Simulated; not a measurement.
**GaAs/InP: band offsets and transmission through a thin layer**

Is the second crystal in GaAs/InP a barrier for electrons, for holes, or both? The lead is GaAs zinc blende(111) and the layer set into it InP zinc blende(111), on a common net of side 4.214 Å (+3.6 % and +0.0 % against typed lattice constants near PBE's). Layer spacings come from each crystal relaxed along the normal on that net, and the joins take bond lengths estimated from both crystals. The first steps treat the bulk crystals alone. r2SCAN has lattice constants of its own, so the true strain differs.

Calculated with an electronic-structure code; r2SCAN DFT, plane waves, PAW files, in the first sound run; inputs show where later runs differ.

## 1. Starting point

The structure is cubic, space group F-43m (No. 216). Conventional cell: a = 5.960 Å, b = 5.960 Å, c = 5.960 Å, α = 90.00°, β = 90.00°, γ = 90.00°. In has 4 P at 2.58 Å nearest. P has 4 In at 2.58 Å nearest. Farther neighbours are not listed.

## 2. Relaxing along the normal, strain -0.0001, crystal InP zinc blende(111)

The crystal is held to the common net and relaxed along the normal.

input.yaml reads:

```yaml
crystal:
  lattice:
    - [4.214, 0.0, 0.0]
    - [-2.107, 3.6494310515, 0.0]
    - [0.0, 0.0, 10.323633939]
  atoms:
    - { symbol: In, position: [0.0, 0.0, 0.0] }
    - { symbol: P, position: [0.0, 0.0, 0.25] }
    - { symbol: In, position: [0.3333333333, 0.6666666667, 0.3333333333] }
    - { symbol: P, position: [0.3333333333, 0.6666666667, 0.5833333333] }
    - { symbol: In, position: [0.6666666667, 0.3333333333, 0.6666666667] }
    - { symbol: P, position: [0.6666666667, 0.3333333333, 0.9166666667] }
kpoints:
  mp_grid: { grid: [6, 6, 4] }
scf:
  occupations: { method: fixed }
  max_iter: 120
hamiltonian:
  xc: r2scan
output: {}
relax:
  f_tol: 0.01
  max_steps: 40
  cell: { fix: [a, b, angles] }
```

Command:

```
$ dft run input.yaml --threads 4 --pin off --max-ram 10240MiB --backend cpu --events-out ev --progress --plain --runs-dir out
```

Numbers of over 12 decimals in the logs are rounded to 6 here.

Log:

```text
Engine: dft, aarch64-unknown-linux-gnu
Pseudopotentials: kind: paw
Pseudopotential: In, paw, valence charge 13, recommended cutoff 500 eV (meta_gga), In.paw
Pseudopotential: P, paw, valence charge 5, recommended cutoff 500 eV (meta_gga), P.paw
Functional definition: r2SCAN
  parameter k0 = 0.174
  parameter k1 = 0.065
  parameter a1 = 4.9479
  exchange = r2scan_x(k0 = k0, k1 = k1, a1 = a1)
  correlation = r2scan_c
Crystal: 6 atoms, lattice volume = 158.764 Å³
Basis set: ecut = 500 eV, 4075 PW (Γ), exchange–correlation on 128×128×320 points (64 copies of the dense FFT grid, shifted against one another)
Bands: 33, of which v1, the nominal top of the filled ones, is band 27 counted from 1 (26 counted from 0)
Symmetry: 18 space group operations
Space group: R3m (ITA 160), of the structure as read, at distance tolerance 5.4e-5 Å
k-points: 24 of 144 (time reversal used)
Non-local potential: In, projectors of the file, l = 0: 2, l = 1: 2, l = 2: 2, l = 3: 2
Non-local potential: P, projectors of the file, l = 0: 2, l = 1: 2, l = 2: 2
PAW form: soft (Blöchl's): semilocal exchange-correlation on the pseudo side does not see the compensation charge
PAW frozen core: In, regenerated for the run's functional (the file was generated under x = pbe(κ = 0.804, μ = 0.219515), c = pbe(β = 0.066725))
PAW frozen core: P, regenerated for the run's functional (the file was generated under x = pbe(κ = 0.804, μ = 0.219515), c = pbe(β = 0.066725))
PAW one-centre angular grid: In, 590 points (default); XC on 289 of its mesh's 2783 points in the sphere
PAW one-centre angular grid: P, 302 points (default); XC on 160 Gauss nodes
Initial density: superposition of atomic densities (neutral atoms: chi_scale 0, normalization atom), corrected by the library's trained network
Initial wavefunctions: pseudopotential atomic-orbital guess
Functional: x = r2scan, c = r2scan; τ floored in thin density (d = 2e-4 eV/Å³)
SCF iter   1: F=—  HF=-19115.161791 eV  |F-HF|=—  |Δ(HF+E_count)|=         —  Δρ=6.53e-3  dr2=5.24e-2  dr2_τ=2.83e-2  ethr=1.77e-3  ⟨swp⟩=5.2  Hψ=3285  notcnv=0  defer=70
preconditioner: auto → Resta (q_TF=auto, 2.279 Å⁻¹)  ε∞=3.4  [insulator: Δε(μ)=0.814 eV  Ē_g=13.877 eV  n_scr=36 (ndim 8)  ℏωp=21.7 eV  f_vac=0.028  ε∞_Penn≈3.4]
SCF iter   2: F=—  HF=-19115.179468 eV  |F-HF|=—  |Δ(HF+E_count)|=   1.77e-2  Δρ=2.52e-3  dr2=6.70e-3  dr2_τ=2.82e-4  ethr=9.69e-5  ⟨swp⟩=3.2  Hψ=1752  notcnv=0  defer=90
SCF iter   3: F=—  HF=-19115.179841 eV  |F-HF|=—  |Δ(HF+E_count)|=   3.73e-4  Δρ=8.53e-4  dr2=1.03e-3  dr2_τ=2.47e-5  ethr=1.24e-5  ⟨swp⟩=2.8  Hψ=1254  notcnv=0  defer=65
automatic band count: iteration 3 solves 32 bands in place of 33: the levels show a gap, and the empty bands left out lie too high to hold charge; the band table lists the bands solved (type scf.n_extra_bands for more)
SCF iter   4: F=—  HF=-19115.180062 eV  |F-HF|=—  |Δ(HF+E_count)|=   2.21e-4  Δρ=9.66e-5  dr2=2.19e-5  dr2_τ=4.46e-7  ethr=1.91e-6  ⟨swp⟩=2.5  Hψ=1138  notcnv=0  defer=65
SCF iter   5: F=—  HF=-19115.180127 eV  |F-HF|=—  |Δ(HF+E_count)|=   6.46e-5  Δρ=2.62e-5  dr2=9.54e-7  dr2_τ=5.66e-8  ethr=4.05e-8  ⟨swp⟩=2.0  Hψ=1391  notcnv=0  defer=62
SCF iter   6: F=-19115.180127 eV  HF=-19115.180127 eV  |F-HF|=2.30e-8  |Δ(HF+E_count)|=   1.38e-8  Δρ=6.58e-6  dr2=7.80e-8  dr2_τ=5.37e-9  ethr=1.85e-10  ⟨swp⟩=6.0  Hψ=3097  notcnv=0
SCF 1 converged in 6 iterations: F = -19115.180127 eV  dr2 = 7.80e-8
  greatest PAW one-centre occupation: 0.981 electrons in one spin orbital (limit 2), on the In atom at site 4 (counted from 0), in its partial waves of l = 2
relax step   1: F+E_penalty+E_count = -19115.18012688 eV  Δ(F+E_penalty+E_count) = +0.000e0 eV  max|allowed force component| = 1.463e-3 eV/Å  Δτ_max = 0.0000 Å  P = -1.719 GPa  Ω = 158.764 Å³  fix = [a, b, alpha, beta, gamma]  reactions: a -1.693, b -1.693 GPa  (6 SCF iters, dr2 threshold 1.00e-7 eV, accepted)
Crystal: 6 atoms, lattice volume = 155.407 Å³
Basis set: ecut = 500 eV, 3979 PW (Γ), exchange–correlation on 128×128×320 points (64 copies of the dense FFT grid, shifted against one another)
Initial density: handed on by an earlier stage of this run
Initial wavefunctions: those handed on with the density
iter 1 solved again at ethr=5.65e-6 eV; its pass at ethr=3.10e-3 eV (dr2=3.05e-3 eV) is discarded
SCF iter   1: F=—  HF=-19115.143219 eV  |F-HF|=—  |Δ(HF+E_count)|=         —  Δρ=1.51e-3  dr2=3.22e-3  dr2_τ=2.41e-2  ethr=5.65e-6  ⟨swp⟩=3.0  Hψ=4080  notcnv=0  defer=46
automatic band count: iteration 1 solves 31 bands in place of 33: the levels show a gap, and the empty bands left out lie too high to hold charge; the band table lists the bands solved (type scf.n_extra_bands for more)
preconditioner: auto → Resta (q_TF=auto, 2.288 Å⁻¹)  ε∞=3.7  [insulator: Δε(μ)=0.880 eV  Ē_g=13.359 eV  n_scr=36 (ndim 8)  ℏωp=21.9 eV  f_vac=0.013  ε∞_Penn≈3.7]
SCF iter   2: F=—  HF=-19115.190183 eV  |F-HF|=—  |Δ(HF+E_count)|=   4.70e-2  Δρ=9.92e-4  dr2=2.11e-3  dr2_τ=2.06e-5  ethr=5.65e-6  ⟨swp⟩=4.2  Hψ=1693  notcnv=0  defer=42
SCF iter   3: F=—  HF=-19115.189961 eV  |F-HF|=—  |Δ(HF+E_count)|=   2.22e-4  Δρ=3.71e-4  dr2=2.56e-4  dr2_τ=8.83e-6  ethr=3.90e-6  ⟨swp⟩=2.0  Hψ=1041  notcnv=0  defer=42
SCF iter   4: F=—  HF=-19115.190062 eV  |F-HF|=—  |Δ(HF+E_count)|=   1.00e-4  Δρ=1.36e-4  dr2=4.34e-5  dr2_τ=1.04e-6  ethr=4.73e-7  ⟨swp⟩=2.8  Hψ=1379  notcnv=0  defer=41
SCF iter   5: F=—  HF=-19115.190063 eV  |F-HF|=—  |Δ(HF+E_count)|=   1.63e-6  Δρ=3.19e-5  dr2=2.53e-6  dr2_τ=4.77e-8  ethr=8.03e-8  ⟨swp⟩=2.2  Hψ=1133  notcnv=0  defer=41
SCF iter   6: F=—  HF=-19115.190064 eV  |F-HF|=—  |Δ(HF+E_count)|=   3.66e-7  Δρ=1.87e-5  dr2=6.41e-7  dr2_τ=1.20e-8  ethr=1.11e-9  ⟨swp⟩=5.3  Hψ=3014  notcnv=0
SCF iter   7: F=-19115.190064 eV  HF=-19115.190064 eV  |F-HF|=4.48e-8  |Δ(HF+E_count)|=   4.51e-8  Δρ=8.53e-6  dr2=1.72e-7  dr2_τ=1.65e-9  ethr=1.11e-9  ⟨swp⟩=4.3  Hψ=2365  notcnv=0
SCF 2 converged in 7 iterations: F = -19115.190064 eV  dr2 = 1.72e-7
relax step   2: F+E_penalty+E_count = -19115.19006373 eV  Δ(F+E_penalty+E_count) = -9.937e-3 eV  max|allowed force component| = 2.005e-2 eV/Å  Δτ_max = 0.0135 Å  P = -0.368 GPa  Ω = 155.407 Å³  energy of the carried Pulay correction = +3.011e-4 eV  fix = [a, b, alpha, beta, gamma]  reactions: a -0.948, b -0.948 GPa  (7 SCF iters, dr2 threshold 6.00e-7 eV, accepted)
Crystal: 6 atoms, lattice volume = 156.509 Å³
Basis set: ecut = 500 eV, 4039 PW (Γ), exchange–correlation on 128×128×320 points (64 copies of the dense FFT grid, shifted against one another)
iter 1 solved again at ethr=7.47e-7 eV; its pass at ethr=3.10e-3 eV (dr2=4.03e-4 eV) is discarded
SCF iter   1: F=—  HF=-19115.187586 eV  |F-HF|=—  |Δ(HF+E_count)|=         —  Δρ=5.53e-4  dr2=4.07e-4  dr2_τ=3.07e-3  ethr=7.47e-7  ⟨swp⟩=3.1  Hψ=4048  notcnv=0  defer=42
automatic band count: iteration 1 solves 31 bands in place of 33: the levels show a gap, and the empty bands left out lie too high to hold charge; the band table lists the bands solved (type scf.n_extra_bands for more)
preconditioner: auto → Resta (q_TF=auto, 2.285 Å⁻¹)  ε∞=3.7  [insulator: Δε(μ)=0.895 eV  Ē_g=13.338 eV  n_scr=36 (ndim 8)  ℏωp=21.8 eV  f_vac=0.018  ε∞_Penn≈3.7]
SCF iter   2: F=—  HF=-19115.192977 eV  |F-HF|=—  |Δ(HF+E_count)|=   5.39e-3  Δρ=3.50e-4  dr2=2.69e-4  dr2_τ=3.09e-6  ethr=7.47e-7  ⟨swp⟩=3.2  Hψ=1602  notcnv=0  defer=41
SCF iter   3: F=—  HF=-19115.192947 eV  |F-HF|=—  |Δ(HF+E_count)|=   3.02e-5  Δρ=1.47e-4  dr2=4.17e-5  dr2_τ=1.03e-6  ethr=4.98e-7  ⟨swp⟩=2.0  Hψ=948  notcnv=0  defer=41
SCF iter   4: F=—  HF=-19115.192952 eV  |F-HF|=—  |Δ(HF+E_count)|=   5.68e-6  Δρ=2.89e-5  dr2=1.66e-6  dr2_τ=5.48e-8  ethr=7.73e-8  ⟨swp⟩=2.3  Hψ=1155  notcnv=0  defer=41
SCF iter   5: F=-19115.192953 eV  HF=-19115.192953 eV  |F-HF|=2.89e-8  |Δ(HF+E_count)|=   9.37e-7  Δρ=9.34e-6  dr2=1.82e-7  dr2_τ=4.12e-9  ethr=1.11e-9  ⟨swp⟩=5.1  Hψ=3002  notcnv=0
SCF 3 converged in 5 iterations: F = -19115.192953 eV  dr2 = 1.82e-7
relax step   3: F+E_penalty+E_count = -19115.19295322 eV  Δ(F+E_penalty+E_count) = -2.889e-3 eV  max|allowed force component| = 8.393e-3 eV/Å  Δτ_max = 0.0051 Å  P = -0.827 GPa  Ω = 156.509 Å³  energy of the carried Pulay correction = +2.015e-4 eV  fix = [a, b, alpha, beta, gamma]  reactions: a -1.217, b -1.217 GPa  (5 SCF iters, dr2 threshold 6.00e-7 eV, accepted)
Basis set: ecut = 500 eV, 4039 PW (Γ), exchange–correlation on 128×128×300 points (64 copies of the dense FFT grid, shifted against one another)
Initial wavefunctions: pseudopotential atomic-orbital guess (no wavefunctions were taken with the density)
iter 1 solved again at ethr=4.37e-8 eV; its pass at ethr=3.10e-3 eV (dr2=2.36e-5 eV) is discarded
SCF iter   1: F=—  HF=-19115.192744 eV  |F-HF|=—  |Δ(HF+E_count)|=         —  Δρ=1.37e-5  dr2=2.03e-7  dr2_τ=1.60e-7  ethr=4.37e-8  ⟨swp⟩=4.5  Hψ=5762  notcnv=0  defer=93
preconditioner: auto → Resta (q_TF=auto, 2.285 Å⁻¹)  ε∞=3.5  [insulator: Δε(μ)=0.891 eV  Ē_g=13.850 eV  n_scr=36 (ndim 8)  ℏωp=21.8 eV  f_vac=0.017  ε∞_Penn≈3.5]
SCF iter   2: F=—  HF=-19115.192758 eV  |F-HF|=—  |Δ(HF+E_count)|=   1.38e-5  Δρ=7.29e-6  dr2=4.89e-8  dr2_τ=6.53e-9  ethr=3.77e-10  ⟨swp⟩=3.4  Hψ=1614  notcnv=0  defer=88
SCF iter   3: F=—  HF=-19115.192758 eV  |F-HF|=—  |Δ(HF+E_count)|=   8.00e-8  Δρ=1.71e-6  dr2=5.31e-9  dr2_τ=2.17e-10  ethr=9.06e-11  ⟨swp⟩=2.0  Hψ=1039  notcnv=0  defer=88
SCF iter   4: F=—  HF=-19115.192758 eV  |F-HF|=—  |Δ(HF+E_count)|=   5.87e-9  Δρ=3.73e-7  dr2=1.43e-10  dr2_τ=1.87e-11  ethr=9.82e-12  ⟨swp⟩=3.0  Hψ=1599  notcnv=0  defer=88
SCF iter   5: F=-19115.192758 eV  HF=-19115.192758 eV  |F-HF|=3.64e-12  |Δ(HF+E_count)|=  2.00e-10  Δρ=6.13e-8  dr2=4.37e-12  dr2_τ=1.10e-12  ethr=1.00e-12  ⟨swp⟩=5.0  Hψ=3051  notcnv=0
SCF 4 converged in 5 iterations: F = -19115.192758 eV  dr2 = 4.37e-12
relax step   4: F+E_penalty+E_count = -19115.19275771 eV  Δ(F+E_penalty+E_count) = +1.955e-4 eV  max|allowed force component| = 8.412e-3 eV/Å  Δτ_max = 0.0000 Å  P = -0.828 GPa  Ω = 156.509 Å³  fix = [a, b, alpha, beta, gamma]  reactions: a -1.218, b -1.218 GPa  stress off target by 4.78e-2 GPa on what of the cell is left free  SCF on the basis re-selected at this cell (its energy is not comparable with the rows above)  (5 SCF iters)
basis re-selected at this cell: Δ(F+E_penalty+E_count) = +1.955e-4 eV, ΔP = -0.001 GPa vs the last step (what re-selecting the basis moved, of the pressure what is left beyond the Pulay correction that the steps carried, after the strain that the cell walked since its last selection, with what the two solves' SCF thresholds leave and, on support functions, any second-order correction that the steps lacked; it is no measure of the basis error at this ecutwfc). The dense FFT grid was sized anew with the basis: this SCF ran on 32×32×75 points, the steps before it on 32×32×80, so part of this shift can come from that change (see relax.cell in the input reference). [rest of the remark cut]
SCF converged after 5 iterations
Free energy (F): -19115.192758 eV
Harris-Foulkes:  -19115.192758 eV  (|F-HF|=3.64e-12)
Internal energy: -19115.192758 eV  (E = F + TS)
E sigma→0 (E₀):  -19115.192758 eV
Fermi energy:    6.430618 eV
--- Per-component energies (eV) ---
  E_band       = -204.747751
  E_kinetic    = 936.818933
  E_local      = -4263.648866  (includes V_loc(G=0)·N_el)
  E_nonlocal   = 1204.399006
  E_hartree    = 1683.122990
  E_xc         = -775.702167
  E_vxc        = -511.907540  (∫ρ·V_xc dr)
  E_paw        = -14284.138489  (= ΣΔE_a)
  E_vpaw       = -967.267658  (= ΣTr[D̂ρ^β])
  E_aug_tail   = 0.000024  (compensation charges beyond the density's cutoff)
  E_vtau       = 30.612324  (kinetic-family band-sum trace: ∫τ·v_τ [+ j·A + Jᵃ·Aᵃ] dr)
  E_ewald      = -3618.668300
  E_core_change = 2.624111  (= ΣΔE_core)
  E_smearing   = -0.000000  (= −TS)
  E_closure    = 0.000000  (closes the sum)
  Σ components = -19115.192758   (vs F -19115.192758, Δ=0.00e0)
--- Forces (eV/Å), atoms counted from 1 ---
  atom   1  In    -0.00000000    -0.00000000     0.00841228
  atom   2  P      0.00000000    -0.00000000    -0.00841168
  atom   3  In     0.00000000    -0.00000000     0.00841228
  atom   4  P      0.00000000    -0.00000000    -0.00841168
  atom   5  In    -0.00000000    -0.00000000     0.00841228
  atom   6  P      0.00000000    -0.00000000    -0.00841168
  max |Σ_I F_I| component: 1.79e-6 eV/Å
--- Stress (GPa, compression-positive) ---
       -1.217540       0.000000      -0.000000
        0.000000      -1.217540       0.000000
       -0.000000       0.000000      -0.047794
  P = ⅓ Tr σ = -0.8276 GPa (-8.276 kbar)
--- Relaxed structure (3 steps of the walk, 3 accepted, 1 SCFs on fresh bases) ---
  F+E_penalty+E_count = -19115.19275771 eV   max|allowed force component| = 8.412e-3 eV/Å   (the final SCF, on the basis selected at the relaxed cell)
  cell:  # Å, volume = 156.5094 Å³
    - [4.214000, 0, 0]
    - [-2.107000, 3.649431, 0]
    - [0, 0, 10.177022]
  atoms:
    - { symbol: In, position: [1.4828309294044766e-19, 0, -0.000817776] }
    - { symbol: P, position: [-1.4828309294044773e-19, 0, 0.250818] }
    - { symbol: In, position: [0.333333, 0.666667, 0.332516] }
    - { symbol: P, position: [0.333333, 0.666667, 0.584151] }
    - { symbol: In, position: [0.666667, 0.333333, 0.665849] }
    - { symbol: P, position: [0.666667, 0.333333, 0.917484] }
```

Elapsed: 17 s, on 4 threads of Arm Neoverse V2, shared host; peak memory 0.75 GiB.

Step by step:

```tsv
step	energy less that of the first step (eV)	largest force component (eV/Å)	pressure (GPa)	volume (Å³)
1	0.0000	0.0015	-1.72	158.76
2	-0.0099	0.0201	-0.37	155.41
3	-0.0128	0.0084	-0.83	156.51
4*	-0.0126	0.0084	-0.83	156.51
```

Relaxation steps marked * repeat the geometry before them on a plane-wave basis chosen anew for their cell, so energy and pressure can jump there.

The run keeps the 18 symmetry operations that it works with, so distortions that break them were not tested.

```tsv
cell as run	before	after	change
a (Å)	4.214	4.214	-0.0 %
b (Å)	4.214	4.214	-0.0 %
c (Å)	10.324	10.177	-1.4 %
volume (Å³/atom)	26.46	26.08	-1.4 %
```

The relaxed structure:

```xyz
6
Lattice="4.2140 0.0000 0.0000 -2.1070 3.6494 0.0000 0.0000 0.0000 10.1770" Properties=species:S:1:pos:R:3 pbc="T T T"
In    0.0000    0.0000   -0.0083
P     0.0000    0.0000    2.5526
In    0.0000    2.4330    3.3840
P     0.0000    2.4330    5.9449
In    2.1070    1.2165    6.7764
P     2.1070    1.2165    9.3373
```

This step gave:

```yaml
free_energy: -19115.1928 eV
fermi_energy: 6.431 eV
pressure: -0.8276 GPa
```

The relaxation ends with a largest force component of 0.0084 eV/Å.

## 3. The bulk crystal and its band edges, strain -0.0001, crystal InP zinc blende(111)

The band edges of this cell are searched, off the mesh as well.

input.yaml reads:

```yaml
crystal:
  lattice:
    - [4.214, 0.0, 0.0]
    - [-2.107, 3.6494310515, 0.0]
    - [0.0, 0.0, 10.1770220373]
  atoms:
    - { symbol: In, position: [0.0, 0.0, -0.0008177765] }
    - { symbol: P, position: [0.0, 0.0, 0.2508177765] }
    - { symbol: In, position: [0.3333333333, 0.6666666667, 0.3325155569] }
    - { symbol: P, position: [0.3333333333, 0.6666666667, 0.5841511098] }
    - { symbol: In, position: [0.6666666667, 0.3333333333, 0.6658488902] }
    - { symbol: P, position: [0.6666666667, 0.3333333333, 0.9174844431] }
kpoints:
  mp_grid: { grid: [8, 8, 4] }
  band_path: { path: [VBM, CBM], npoints: 24 }
scf:
  occupations: { method: fixed }
  max_iter: 120
hamiltonian:
  xc: r2scan
output:
  eigenvalues: true
checkpoint:
  write: InP.run
  compress: false
  write_wavefunctions: false
```

Log:

```text
[...]
Crystal: 6 atoms, lattice volume = 156.509 Å³
Basis set: ecut = 500 eV, 4039 PW (Γ), exchange–correlation on 128×128×300 points (64 copies of the dense FFT grid, shifted against one another)
Bands: 33, of which v1, the nominal top of the filled ones, is band 27 counted from 1 (26 counted from 0)
Symmetry: 18 space group operations
[...]
k-points: 35 of 256 (time reversal used)
[...]
SCF iter   1: F=—  HF=-19115.185775 eV  |F-HF|=—  |Δ(HF+E_count)|=         —  Δρ=6.55e-3  dr2=5.29e-2  dr2_τ=2.97e-2  ethr=1.77e-3  ⟨swp⟩=5.4  Hψ=4781  notcnv=0  defer=102
[...]
SCF iter   6: F=-19115.205578 eV  HF=-19115.205578 eV  |F-HF|=2.71e-8  |Δ(HF+E_count)|=   2.63e-8  Δρ=6.52e-6  dr2=7.24e-8  dr2_τ=5.01e-9  ethr=1.85e-10  ⟨swp⟩=11.9  Hψ=5311  notcnv=0
SCF 1 converged in 6 iterations: F = -19115.205578 eV  dr2 = 7.24e-8
[...]
NSCF: frozen V_eff on 34 k-points
[...]
SCF converged after 6 iterations
Free energy (F): -19115.205578 eV
[...]
Internal energy: -19115.205578 eV  (E = F + TS)
E sigma→0 (E₀):  -19115.205578 eV
Fermi energy:    6.428513 eV
[...]
--- Band table (eV; the first three rows and the last of 35) ---
  k-point 0: bands = [... 23 lower, 5.5572, 6.3392, 6.3392, 6.4285, 7.3203, 8.1789, 8.1789, 10.7455, ... 2 higher]
  k-point 1: bands = [... 23 lower, 5.7791, 5.7791, 6.2511, 6.2511, 7.9256, 8.0528, 8.3344, 10.8817, ... 2 higher]
  k-point 2: bands = [... 23 lower, 6.0342, 6.0342, 6.0342, 6.0342, 8.0072, 8.3510, 8.3510, 11.1922, ... 2 higher]
  k-point 34: bands = [... 23 lower, 3.7354, 4.1545, 4.1545, 4.8022, 9.8674, 10.3835, 10.3835, 10.9459, ... 2 higher]
```

Run time: 19 s. Hardware: 4 threads; peak memory 0.74 GiB; 76 s of CPU time.

This step gave:

```yaml
free_energy: -19115.2056 eV
fermi_energy: 6.429 eV
gap_on_the_k_mesh: 0.8918 eV
gap_on_path: 0.8918 eV, by band count; negative where bands overlap
edge_places_on_path: 0, 0 1/A along the path
```

Levels at VBM (eV): -4.54, -4.54, -0.87, -0.87, -0.87, -0.87, -0.09, -0.09, 0.00, 0.89, 1.75, 1.75, 4.32, 4.32, 4.47.

The searched edges give 0.892 eV, as on the mesh.

(Part 1 of 5 ends here.)

[Logs are printed without paths, hosts, clocks, repeated set-up lines and the standing remarks that a program may print on its own settings, such as how far it seeks lower states.]

[Hosts, paths, dates, database ids (printed as entryN), source tags and the programs' standing remarks are cut or masked in the printed files.]
